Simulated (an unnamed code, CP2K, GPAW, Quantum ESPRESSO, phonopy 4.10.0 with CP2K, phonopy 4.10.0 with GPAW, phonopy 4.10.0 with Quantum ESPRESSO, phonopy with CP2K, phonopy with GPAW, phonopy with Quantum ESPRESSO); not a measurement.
## Bi (P-3m1): zone-centre modes from displaced atoms

Aim: the zone-centre modes of Bi (P-3m1) from the forces on displaced atoms, in more than one program.

Main program and level: Quantum ESPRESSO 7.5; DFT LDA, scalar-relativistic, plane waves, PseudoDojo norm-conserving pseudopotentials (first level).

Most raw output is cut from this account.

## 1. Starting point

The cell holds 2 atoms: 2 Bi. Its edges and angles: a = 4.330 Å, b = 4.330 Å, c = 20.000 Å, α = 90.0°, β = 90.0°, γ = 120.0°. Vacuum lies along c.

## 2. A first look

A cheap run with smearing and empty bands tells whether the crystal has a gap, which sets the smearing width and the k meshes later on.

This step: DFT LDA, scalar-relativistic, plane waves, PAW; PAW set soft_1 (unnamed code).

Contents of input.yaml:

```yaml
crystal:
  lattice:
    - [4.33, 0.0, 0.0]
    - [-2.165, 3.74989, 0.0]
    - [0.0, 0.0, 20.0]
  atoms:
    - { symbol: Bi, position: [0.333333, 0.666667, 0.54325] }
    - { symbol: Bi, position: [0.666667, 0.333333, 0.45675] }
kpoints:
  mp_grid: { grid: [6, 6, 1] }
hamiltonian:
  xc: lda
  pseudopotentials: { kind: paw, paw: { folder: soft_1 }, xc_functional: pbe }
scf:
  occupations: { method: gaussian, width: 0.1 }
output:
  forces: true
  stress: true
  eigenvalues: true
```

Launch:

```bash
> dft run input.yaml --threads 2 --pin off --max-ram 5120MiB --backend cpu --events-out ev --progress --plain --runs-dir out
```

It took 1.4 s on 2 threads of Arm Neoverse V1, shared host; peak memory 0.41 GiB; 2.5 s of CPU time.

Worked out from the results:

* gap on the k-mesh: 0.5126 eV
* area per atom: 8.119 Å²

A gap of 0.51 eV opens on this mesh, so the crystal is taken as an insulator.

## 3. Relaxing the cell, Quantum ESPRESSO LDA

A level has its own equilibrium cell, which is sought here; levels that aren't relaxed below take the first one's cell. Plane waves with PseudoDojo NC potentials: the basis doesn't move with the atoms and converges with the cutoff.

This step: DFT LDA, scalar-relativistic, plane waves, PseudoDojo norm-conserving pseudopotentials (Quantum ESPRESSO 7.5).

Contents of relax.py:

```python
import os
import numpy as np
from ase.io import read, write
from ase.calculators.espresso import Espresso, EspressoProfile
from ase.constraints import FixSymmetry
from ase.optimize import BFGS
from ase.filters import FrechetCellFilter

def calculator(label):
    return Espresso(profile=EspressoProfile(command='mpirun -n 2 pw.x -nk 2', pseudo_dir=os.path.abspath('pseudo')), directory=label,
                    pseudopotentials={'Bi': 'Bi.upf'}, kpts=(9, 9, 1),
                    input_data=dict(ecutwfc=73.0, ecutrho=292.0, occupations='smearing', smearing='gaussian', degauss=0.002, conv_thr=1e-10,
                                    mixing_beta=0.7, electron_maxstep=200, tprnfor=True, tstress=True))

atoms = read('POSCAR')
atoms.set_constraint(FixSymmetry(atoms, symprec=1e-3))
atoms.calc = calculator('relax')
opt = BFGS(FrechetCellFilter(atoms, mask=[1, 1, 0, 0, 0, 1]), trajectory='relax.traj')
if not opt.run(fmax=0.002, steps=80):
    raise RuntimeError('relaxation not converged')
print('cell', atoms.cell.cellpar().round(4), 'volume per atom', round(atoms.get_volume() / len(atoms), 4))
```

Contents of POSCAR:

```
Bi
 1.0000000000000000
     4.3300000000000001    0.0000000000000000    0.0000000000000000
    -2.1650000000000000    3.7498900000000002    0.0000000000000000
     0.0000000000000000    0.0000000000000000   20.0000000000000000
 Bi 
   2
Direct
  0.3333330000000000  0.6666670000000000  0.5432500000000000
  0.6666670000000000  0.3333330000000000  0.4567500000000000
```

Launch:

```bash
> python relax.py
```

Relaxation path:

```tsv
step	energy less that of the first step (eV)	largest force (eV/Å)	volume (Å³)
1	0.0000	0.4755	324.74
2	-0.0162	0.3180	321.74
3	-0.0361	0.1807	312.37
4	-0.0370	0.1289	312.45
5	-0.0393	0.0086	310.76
6	-0.0402	0.0279	308.45
7	-0.0404	0.0123	307.24
8	-0.0404	0.0015	307.11
```

```tsv
cell as run	before	after	change
a (Å)	4.330	4.211	-2.8 %
b (Å)	4.330	4.211	-2.8 %
```

Final coordinates:

```
Bi
1.0
     4.21079    0.00000    0.00000
    -2.10539    3.64665    0.00000
     0.00000    0.00000   20.00000
Bi
2
Direct
  0.33333 0.66667 0.54292
  0.66667 0.33333 0.45708
```

Worked out from the results:

* area per atom: 7.678 Å²

The cutoff is raised for this step, since the stress converges more slowly than the forces and a low one would shrink the cell.

## 4. Forces on displaced atoms, Quantum ESPRESSO LDA (own cell)

At the zone centre all cells move alike, so single atoms of the unit cell are moved, by 0.02 Å along the few directions that symmetry leaves unlike. In this tall cell the chosen directions point almost along c, so the in-plane shifts are only some thousandths of an Å and the in-plane and shear modes carry more noise.

Contents of forces.py:

```python
import os
import numpy as np
from ase.io import read, write
from ase.calculators.espresso import Espresso, EspressoProfile
from glob import glob

def calculator(label):
    return Espresso(profile=EspressoProfile(command='mpirun -n 2 pw.x -nk 2', pseudo_dir=os.path.abspath('pseudo')), directory=label,
                    pseudopotentials={'Bi': 'Bi.upf'}, kpts=(9, 9, 1),
                    input_data=dict(ecutwfc=62.0, ecutrho=248.0, occupations='smearing', smearing='gaussian', degauss=0.002, conv_thr=1e-10,
                                    mixing_beta=0.7, electron_maxstep=200, tprnfor=True, tstress=False))

forces = []
for name in sorted(glob('POSCAR-*')):
    atoms = read(name, format='vasp')
    atoms.calc = calculator(name.replace('POSCAR', 'disp'))
    forces.append(atoms.get_forces())
    print(name, 'energy', round(atoms.get_potential_energy(), 6), 'eV  largest force', round(float(abs(forces[-1]).max()), 5), 'eV/A', flush=True)
np.save('forces.npy', np.array(forces))
```

Contents of POSCAR:

```
Bi
 1.0000000000000000
     4.2107880127301867    0.0000000000000000    0.0000000000000000
    -2.1053940063650933    3.6466493889753337    0.0000000000000000
     0.0000000000000000    0.0000000000000000   20.0000000000000000
 Bi 
   2
Direct
  0.3333333333333334  0.6666666666666666  0.5429244000000000
  0.6666666666666666  0.3333333333333334  0.4570756000000000
```

Contents of displace.py:

```python
import phonopy
from phonopy.interface.calculator import read_crystal_structure, write_supercells_with_displacements

cell, info = read_crystal_structure('POSCAR', interface_mode='vasp')
ph = phonopy.Phonopy(cell, supercell_matrix=[1, 1, 1], primitive_matrix='P')
ph.generate_displacements(distance=0.02)
write_supercells_with_displacements('vasp', ph.supercell, ph.supercells_with_displacements)
ph.save('phonopy_disp.yaml')
print(len(ph.supercells_with_displacements), 'displaced supercells of', len(ph.supercell), 'atoms')
```

Launch:

```bash
> python displace.py
> python forces.py
```

The largest force component is 0.16 eV/Å.

## 5. Force constants by phonopy, Quantum ESPRESSO LDA (own cell)

Forces over shifts give the constants, symmetry fills in the rest, and the drift of the forces is removed so that the acoustic modes vanish at Γ.

Contents of phonons.py:

```python
import numpy as np
import phonopy

ph = phonopy.load('phonopy_disp.yaml', produce_fc=False, is_nac=False)
f = np.load('forces.npy')
ph.forces = f - f.mean(axis=1, keepdims=True)
ph.produce_force_constants()
ph.symmetrize_force_constants()
ph.run_qpoints([[0, 0, 0]])
print('THz', np.round(ph.qpoints.frequencies[0], 3))
ph.set_irreps([0, 0, 0], degeneracy_tolerance=0.05)
ph.show_irreps()
```

Launch:

```bash
> python phonons.py
```

Numbers from this step:

```yaml
highest_optical_zone_centre_mode_no_lo_to_term: 147.2 cm⁻¹
lowest_optical_zone_centre_mode: 118.9 cm⁻¹
```

No LO-TO term; unit eigenvectors of the mass-weighted matrix. Modes at Γ:

```tsv
mode	frequency (cm⁻¹)
1	0.0
2	0.0
3	0.0
4	118.9
5	118.9
6	147.2
```

Displacements in mode 4 (118.9 cm⁻¹), the largest set to 1:
```
Bi1  0.00  1.00  0.00
Bi2  0.00 -1.00  0.00
```

Displacements in mode 6 (147.2 cm⁻¹), the largest set to 1:
```
Bi1  0.00  0.00 -1.00
Bi2  0.00  0.00  1.00
```

The lowest optical mode at Γ lies at 119 cm⁻¹.

## 6. The level's own cell, GPAW LDA

A level has its own equilibrium cell, which is sought here; levels that aren't relaxed below take the first one's cell. Plane waves don't move with the atoms and converge with the cutoff; the PAW setups add fixed atomic parts.

This step: DFT LDA, scalar-relativistic, plane waves, GPAW PAW setups (GPAW 26.7.0).

Contents of relax.py:

```python
import os
import numpy as np
from ase.io import read, write
from gpaw import GPAW, PW, FermiDirac
from ase.constraints import FixSymmetry
from ase.optimize import BFGS
from ase.filters import FrechetCellFilter

def calculator(label):
    return GPAW(mode=PW(650), xc='LDA', kpts={'size': (9, 9, 1), 'gamma': True}, occupations=FermiDirac(0.01),
                convergence={'forces': 1e-4, 'density': 1e-7}, maxiter=200, txt=label + '.txt')

atoms = read('POSCAR')
atoms.set_constraint(FixSymmetry(atoms, symprec=1e-3))
atoms.calc = calculator('relax')
opt = BFGS(FrechetCellFilter(atoms, mask=[1, 1, 0, 0, 0, 1]), trajectory='relax.traj')
if not opt.run(fmax=0.002, steps=80):
    raise RuntimeError('relaxation not converged')
print('cell', atoms.cell.cellpar().round(4), 'volume per atom', round(atoms.get_volume() / len(atoms), 4))
```

POSCAR is that of step 4.

Launch:

```bash
> mpirun -n 2 gpaw python relax.py
```

Hardware: 2 MPI ranks.

Relaxation path:

```tsv
step	energy less that of the first step (eV)	largest force (eV/Å)	volume (Å³)
1	0.0000	0.0346	307.11
2	-0.0001	0.0197	306.83
3	-0.0002	0.0179	306.04
4	-0.0002	0.0172	305.94
5	-0.0003	0.0032	305.40
6	-0.0003	0.0003	305.40
```

```tsv
cell as run	before	after	change
a (Å)	4.211	4.199	-0.3 %
b (Å)	4.211	4.199	-0.3 %
```

The relaxed structure:

```
CELL_PARAMETERS angstrom
4.19906 0.00000 0.00000
-2.09953 3.63649 0.00000
0.00000 0.00000 20.00000
ATOMIC_POSITIONS crystal
Bi 0.33333 0.66667 0.54294
Bi 0.66667 0.33333 0.45706
```

Numbers from this step:

```yaml
area_per_atom: 7.635 Å²
```

The cutoff is raised for this step, since the stress converges more slowly than the forces and a low one would shrink the cell.

## 7. Displaced cells, GPAW LDA (own cell)

In this tall cell the chosen directions point almost along c, so the in-plane shifts are only some thousandths of an Å and the in-plane and shear modes carry more noise.

Contents of forces.py:

```python
import os
import numpy as np
from ase.io import read, write
from gpaw import GPAW, PW, FermiDirac
from glob import glob
from ase.parallel import parprint, world

def calculator(label):
    return GPAW(mode=PW(500), xc='LDA', kpts={'size': (9, 9, 1), 'gamma': True}, occupations=FermiDirac(0.01),
                convergence={'forces': 1e-4, 'density': 1e-7}, maxiter=200, txt=label + '.txt')

forces = []
for name in sorted(glob('POSCAR-*')):
    atoms = read(name, format='vasp')
    atoms.calc = calculator(name.replace('POSCAR', 'disp'))
    forces.append(atoms.get_forces())
    parprint(name, 'energy', round(atoms.get_potential_energy(), 6), 'eV  largest force', round(float(abs(forces[-1]).max()), 5), 'eV/A', flush=True)
if world.rank == 0:
    np.save('forces.npy', np.array(forces))
```

Contents of POSCAR:

```
Bi
 1.0000000000000000
     4.1990603047211641    0.0000000000000000    0.0000000000000000
    -2.0995301273605818    3.6364929103451100    0.0000000000000000
     0.0000000000000000    0.0000000000000000   20.0000000000000000
 Bi 
   2
Direct
  0.3333333333333333  0.6666666666666666  0.5429430000000001
  0.6666666666666666  0.3333333333333333  0.4570570000000000
```

displace.py is that of step 4.

Launch:

```bash
> python displace.py
> mpirun -n 2 gpaw python forces.py
```

Worked out from the results:

- net force left over, by displaced cell: 2.10e-4, 2.30e-4 eV/Å

The largest force component is 0.17 eV/Å.

## 8. Force constants by phonopy, GPAW LDA (own cell)

phonons.py is that of step 5.

Launch:

```bash
> python phonons.py
```

Numbers from this step:

| Item | Value |
| --- | --- |
| highest optical zone-centre mode (no LO-TO term) | 148.6 cm⁻¹ |
| lowest optical zone-centre mode | 119.0 cm⁻¹ |

No LO-TO term; unit eigenvectors of the mass-weighted matrix. Modes at Γ:

```tsv
mode	frequency (cm⁻¹)
1	0.0
2	0.0
3	0.0
4	119.0
5	119.0
6	148.6
```

The highest optical mode goes from 147.2 cm⁻¹ in the first level to 148.6 cm⁻¹, in a cell 0.6 % smaller.

## 9. Side by side: Quantum ESPRESSO LDA PseudoDojo 62 (own cell) and GPAW LDA 500 (own cell)

Modes are matched by rank at each shared wavevector, so modes of unlike symmetry can be paired where their order differs.

Numbers from this step:

```
root-mean-square difference : 0.78 cm⁻¹
largest difference          : 1.32 cm⁻¹
```

Mode numbers are those of the first run; the acoustic modes at Γ are left out. Frequencies side by side, by row:

```tsv
q (reciprocal lattice)	mode	Quantum ESPRESSO LDA PseudoDojo 62 (own cell) (cm⁻¹)	GPAW LDA 500 (own cell) (cm⁻¹)
0 0 0	4	118.9	119
0 0 0	5	118.9	119
0 0 0	6	147.2	148.6
```

The largest difference on the solved modes is 1.32 cm⁻¹, 0.90 % of the first level's highest frequency.

## 10. The level's own cell, CP2K LDA DZVP-MOLOPT-SR-GTH

A level has its own equilibrium cell, which is sought here; levels that aren't relaxed below take the first one's cell. Gaussian orbitals (DZVP-MOLOPT-SR-GTH) carry the states and a plane-wave grid the density; both limit the forces.

This step: DFT LDA, Gaussian and plane waves, DZVP-MOLOPT-SR-GTH basis, GTH pseudopotentials (CP2K 2026.2).

Contents of relax.py:

```python
import os
import numpy as np
from ase.io import read, write
from ase.units import Rydberg
from ase.calculators.cp2k import CP2K
from ase.constraints import FixSymmetry
from ase.optimize import BFGS
from ase.filters import FrechetCellFilter

INP = '''&FORCE_EVAL
 &DFT
  &XC
   &XC_FUNCTIONAL PADE
   &END
  &END
  &MGRID
   REL_CUTOFF 60
  &END
  &QS
   EPS_DEFAULT 1E-12
  &END
  &KPOINTS
   SCHEME MONKHORST-PACK 9 9 1
   GAMMA_CENTERED T
  &END
  &SCF
   EPS_SCF 2E-8
   SCF_GUESS ATOMIC
   ADDED_MOS 8
   &DIAGONALIZATION
   &END
   &MIXING
    METHOD BROYDEN_MIXING
    ALPHA 0.2
    NBUFFER 10
   &END
   &SMEAR
    METHOD FERMI_DIRAC
    ELECTRONIC_TEMPERATURE 300
   &END
  &END
 &END
&END'''

def calculator(label):
    return CP2K(command='mpirun -n 2 cp2k.psmp -s', label=label, xc=None, basis_set='DZVP-MOLOPT-SR-GTH', basis_set_file='BASIS_MOLOPT',
                potential_file='GTH_POTENTIALS', pseudo_potential='GTH-PADE', cutoff=800 * Rydberg, max_scf=200,
                stress_tensor=True, print_level='MEDIUM', inp=INP)

atoms = read('POSCAR')
atoms.set_constraint(FixSymmetry(atoms, symprec=1e-3))
atoms.calc = calculator('relax')
opt = BFGS(FrechetCellFilter(atoms, mask=[1, 1, 0, 0, 0, 1]), trajectory='relax.traj')
if not opt.run(fmax=0.002, steps=80):
    raise RuntimeError('relaxation not converged')
print('cell', atoms.cell.cellpar().round(4), 'volume per atom', round(atoms.get_volume() / len(atoms), 4))
```

Contents of POSCAR:

```
Bi
 1.0000000000000000
     4.2107880127301867    0.0000000000000000    0.0000000000000000
    -2.1053940063650933    3.6466493889753337    0.0000000000000000
     0.0000000000000000    0.0000000000000000   20.0000000000000000
 Bi 
   2
Direct
  0.3333333333333334  0.6666666666666666  0.5429244000000000
  0.6666666666666666  0.3333333333333334  0.4570756000000000
```

Launch:

```bash
> python relax.py
```

The steps of the relaxation:

```tsv
step	energy less that of the first step (eV)	largest force (eV/Å)	volume (Å³)
1	0.0000	0.1079	307.11
2	-0.0003	0.0777	306.93
3	-0.0006	0.0050	306.60
4	-0.0006	0.0042	306.66
5	-0.0007	0.0000	307.21
```

```tsv
cell as run	before	after	change
a (Å)	4.211	4.211	+0.0 %
b (Å)	4.211	4.211	+0.0 %
```

The relaxed structure:

```xyz
2
Lattice="4.2115 0.0000 0.0000 -2.1057 3.6473 0.0000 0.0000 0.0000 20.0000" Properties=species:S:1:pos:R:3
Bi    0.0000    2.4315   10.8521
Bi    2.1057    1.2158    9.1479
```

Numbers from this step:

| Quantity | Value |
| --- | --- |
| area per atom | 7.68 Å² |

The free energy falls by 0.3 meV an atom, and the optimiser's largest gradient, the cell's included, ends at 3.2e-5 eV/Å.

## 11. Forces on displaced atoms, CP2K LDA DZVP-MOLOPT-SR-GTH (own cell)

Contents of forces.py:

```python
import os
import numpy as np
from ase.io import read, write
from ase.units import Rydberg
from ase.calculators.cp2k import CP2K
from glob import glob

INP = '''&FORCE_EVAL
 &DFT
  &XC
   &XC_FUNCTIONAL PADE
   &END
  &END
  &MGRID
   REL_CUTOFF 60
  &END
  &QS
   EPS_DEFAULT 1E-12
  &END
  &KPOINTS
   SCHEME MONKHORST-PACK 9 9 1
   GAMMA_CENTERED T
  &END
  &SCF
   EPS_SCF 2E-8
   SCF_GUESS ATOMIC
   ADDED_MOS 8
   &DIAGONALIZATION
   &END
   &MIXING
    METHOD BROYDEN_MIXING
    ALPHA 0.2
    NBUFFER 10
   &END
   &SMEAR
    METHOD FERMI_DIRAC
    ELECTRONIC_TEMPERATURE 300
   &END
  &END
 &END
&END'''

def calculator(label):
    return CP2K(command='mpirun -n 2 cp2k.psmp -s', label=label, xc=None, basis_set='DZVP-MOLOPT-SR-GTH', basis_set_file='BASIS_MOLOPT',
                potential_file='GTH_POTENTIALS', pseudo_potential='GTH-PADE', cutoff=800 * Rydberg, max_scf=200,
                stress_tensor=False, print_level='MEDIUM', inp=INP)

forces = []
for name in sorted(glob('POSCAR-*')):
    atoms = read(name, format='vasp')
    atoms.calc = calculator(name.replace('POSCAR', 'disp'))
    forces.append(atoms.get_forces())
    print(name, 'energy', round(atoms.get_potential_energy(), 6), 'eV  largest force', round(float(abs(forces[-1]).max()), 5), 'eV/A', flush=True)
    atoms.calc.close()
np.save('forces.npy', np.array(forces))
```

Contents of POSCAR:

```
Bi
 1.0000000000000000
     4.2114840394724542    0.0000000000000000    0.0000000000000000
    -2.1057420197362271    3.6472521658158517    0.0000000000000000
     0.0000000000000000    0.0000000000000000   20.0000000000000000
 Bi 
   2
Direct
  0.3333333333333333  0.6666666666666666  0.5426043000000000
  0.6666666666666666  0.3333333333333333  0.4573957000000000
```

displace.py is that of step 7.

Launch:

```bash
> python displace.py
> python forces.py
```

Numbers from this step:

```
net force left over, by displaced cell : 0, 0 eV/Å
```

The largest force component is 0.17 eV/Å.

## 12. Force constants by phonopy, CP2K LDA DZVP-MOLOPT-SR-GTH (own cell)

phonons.py is that of step 8.

Launch:

```bash
> python phonons.py
```

Numbers from this step:

```
highest optical zone-centre mode (no LO-TO term) : 150.2 cm⁻¹
lowest optical zone-centre mode                  : 118.8 cm⁻¹
```

No LO-TO term; unit eigenvectors of the mass-weighted matrix. Modes at Γ:

```tsv
mode	frequency (cm⁻¹)
1	0.0
2	0.0
3	0.0
4	118.8
5	118.8
6	150.2
```

The highest optical mode goes from 147.2 cm⁻¹ in the first level to 150.2 cm⁻¹ in its own cell, of the same volume.

## 13. Side by side: Quantum ESPRESSO LDA PseudoDojo 62 (own cell) and CP2K LDA DZVP-MOLOPT-SR-GTH 800 (own cell)

Modes are paired by rank here, not by symmetry.

Numbers from this step:

```
root-mean-square difference : 1.71 cm⁻¹
largest difference          : 2.96 cm⁻¹
```

Mode numbers are those of the first run; the acoustic modes at Γ are left out. Frequencies side by side, by row:

```tsv
q (reciprocal lattice)	mode	Quantum ESPRESSO LDA PseudoDojo 62 (own cell) (cm⁻¹)	CP2K LDA DZVP-MOLOPT-SR-GTH 800 (own cell) (cm⁻¹)
0 0 0	4	118.9	118.8
0 0 0	5	118.9	118.8
0 0 0	6	147.2	150.2
```

The largest difference on the solved modes is 3.0 cm⁻¹, 2.0 % of the first level's highest frequency.

## 14. The ladder

Results are set side by side.

Optical modes at the zone centre, no LO-TO term. Levels:

```tsv
level	volume (Å³/atom)	highest (cm⁻¹)	median (cm⁻¹)	lowest optical (cm⁻¹)	imaginary modes
Quantum ESPRESSO LDA PseudoDojo 62 (own cell)	153.6	147.2	118.9	118.9	0
GPAW LDA 500 (own cell)	152.7	148.6	119	119	0
CP2K LDA DZVP-MOLOPT-SR-GTH 800 (own cell)	153.6	150.2	118.8	118.8	0
```

The highest mode spans 147.2 to 150.2 cm⁻¹ over the rows.

## 15. Results

```json
{
  "space group after relaxation": "P-3m1",
  "highest and lowest optical mode, Quantum ESPRESSO LDA PseudoDojo 62 (own cell)": "147 and 119 cm⁻¹",
  "highest and lowest optical mode, GPAW LDA 500 (own cell)": "149 and 119 cm⁻¹",
  "highest and lowest optical mode, CP2K LDA DZVP-MOLOPT-SR-GTH 800 (own cell)": "150 and 119 cm⁻¹",
  "highest optical zone-centre mode (no LO-TO term) (first level)": "147.2 cm⁻¹"
}
```

**Reading.** With Quantum ESPRESSO LDA the optical modes of Bi at the zone centre run from 119 to 147 cm⁻¹, so it is stable at Γ. Each in its own relaxed cell, GPAW LDA 500 misses Quantum ESPRESSO LDA PseudoDojo 62 by 0.53 %, and CP2K LDA DZVP-MOLOPT-SR-GTH 800, the farthest, misses it by 1.2 % of its highest frequency (root mean square). GPAW LDA 500 (own cell) and CP2K LDA DZVP-MOLOPT-SR-GTH 800 (own cell) stand 0.65 % apart by the same measure. Where modes are paired by rank, a crossing of modes can hide larger changes than these shares show. No row of the table has an imaginary mode at the zone centre; other wavevectors were not solved. These are harmonic frequencies at zero temperature: anharmonic shifts and linewidths and thermal expansion are left out. Spin-orbit coupling is left out, which can matter for the heavy elements here. The sheet is repeated along c with vacuum between and no cut of the Coulomb interaction. The unnamed code's run uses PAW files made for PBE under another functional. The sheet was typed on a prototype.

[Host names and launcher messages were left out of these logs when they were recorded.]

[Logs are printed without paths, hosts, clocks, repeated set-up lines and the standing remarks that a program may print on its own settings, such as how far it seeks lower states.]

[Hosts, paths, dates, database ids (printed as entryN), source tags and the programs' standing remarks are cut or masked in the printed files.]
